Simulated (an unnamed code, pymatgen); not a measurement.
# NaHI₂: how the pattern answers vacancies on the I site 1

Space group R-3m (no. 166), a = 4.9468 Å, c = 21.2107 Å.

```csv
site,atom,x,y,z
6c,I,2/3,1/3,0.9238
3a,Na,0,0,0
3b,H,2/3,1/3,5/6
```

The structure is made up (other elements in a known structure type) and was relaxed with DFT (PBE) in that symmetry; it need not be stable.

Simulated with pymatgen: kinematic powder X-ray diffraction, neutral independent atoms without anomalous dispersion, Lorentz-polarisation factor of an unpolarised beam without monochromator; no thermal factor. In this Laue class inequivalent planes fall at the same angle; a line is named by one strong member, which may differ between radiations.

Radiation: Cu Kα1 X-rays, λ = 1.54056 Å; lines of intensity 0.1 or more. Sites are counted in the order of the table. The series: vacancies on the I site 1. At x = 0.3 the mixed sites hold 0.7 I (multiplicity 6), and the other members scale with x.

Line positions don't change along the series; relative intensities do.

```
2θ (°)     hkl  x = 0   0.05    0.3
 12.51     003   10.0   10.5   15.3
 21.14     101  100.0  100.0  100.0
 22.36     012   42.9   44.4   56.4
 25.17     006   28.2   28.2   28.2
 26.73     104   28.9   28.6   26.9
 29.61     015   83.1   84.9   99.5
 36.28     107   25.4   26.0   31.2
 36.29     110   53.2   54.4   64.0
 38.15     009    1.1    1.1    0.9
 38.53     113    3.8    4.0    5.8
 39.96     018    0.1    0.1   <0.1
 42.38     021   15.8   15.8   15.8
 43.05     202    7.3    7.6    9.6
 44.68     116   35.9   35.9   36.0
 45.64     024    6.7    6.7    6.3
 47.51     205   22.0   22.5   26.4
 47.81  1 0 10   16.9   17.3   20.6
 51.67  0 0 12    4.8    4.9    5.8
 51.96  0 1 11   12.7   12.7   12.9
 52.26     027    8.7    8.9   10.7
 53.67     119    2.5    2.5    2.1
 56.99     211   13.1   13.1   13.1
 57.53     122    6.0    6.2    7.8
 59.66     214    6.1    6.1    5.8
 60.69  1 0 13    1.2    1.2    1.1
 61.22     125   20.4   20.8   24.3
 61.47  0 2 10    7.8    8.0    9.5
 64.77  1 1 12   14.3   14.6   17.2
 65.03  2 0 11    6.5    6.5    6.6
 65.28     217    8.8    9.0   10.8
 65.29     300    9.2    9.4   11.0
 66.01  0 0 15    1.2    1.3    1.5
 66.78     303    0.7    0.7    1.1
```

Among lines that reach an intensity of 2 and stay in both lists, at x = 0.3 003 rises most in proportion (10.0 to 15.3) and 119 falls most (2.5 to 2.1). Each list is scaled to its own strongest line, so a change of that line moves all others; ratios of lines are what counts.

Q: Read x from I(003) = 11.19, I(119) = 2.43.

The ratio I(003)/I(119) runs 3.941 at 0, 4.246 at 0.05, 7.145 at 0.3. The sample's 4.605 interpolates to 0.089 on a logarithmic scale of the ratio; the value used was 0.1, and the gap shows how far the curve bends between the points.

The same ends with neutrons of λ = 2.52 Å (isotropic B of 0.68 Å² (I), 0.87 Å² (Na) and 1.47 Å² (H)), 2θ from 10° to 90°, the lines of either list (24 at most); a dash means under 0.1:

```
2θ (°)     hkl  x = 0    0.3
 20.53     003   44.5   59.1
 34.92     101    1.6    1.1
 36.99     012   10.7    7.6
 41.76     006   15.7   11.3
 44.43     104   19.0   13.8
 49.42     015  100.0  100.0
 61.24     107   47.3   50.4
 61.25     110   25.7   18.5
 64.64     009    0.7    1.9
 65.33     113   31.1   41.3
 67.96     018    0.6    0.4
 72.49     021    0.5    0.2
 73.75     202    3.5    2.5
 76.89     116   34.3   24.6
 78.75     024    7.5    5.3
 82.44     205   45.2   45.0
 83.04  1 0 10   11.6    8.4
```

Measured cost of this study's runs, whether or not they are used above (NaHI2), all on 4 threads of Arm Neoverse N1, shared host:

| program | run | level | atoms | k-mesh | cutoff | runs | wall time |
| --- | --- | --- | --- | --- | --- | --- | --- |
| pymatgen | X-ray powder pattern | – | – | – | – | 4 | 2 to 2.1 s each |
| pymatgen | neutron powder pattern | – | – | – | – | 2 | 2.1 s each |
| unnamed code | cell relaxation | PBE | 4 | 7×7×7 | 420 eV | 1 | 28 s |

[Logs are printed without paths, hosts, clocks, repeated set-up lines and the standing remarks that a program may print on its own settings, such as how far it seeks lower states.]

[A formula made up here can match a known compound.]
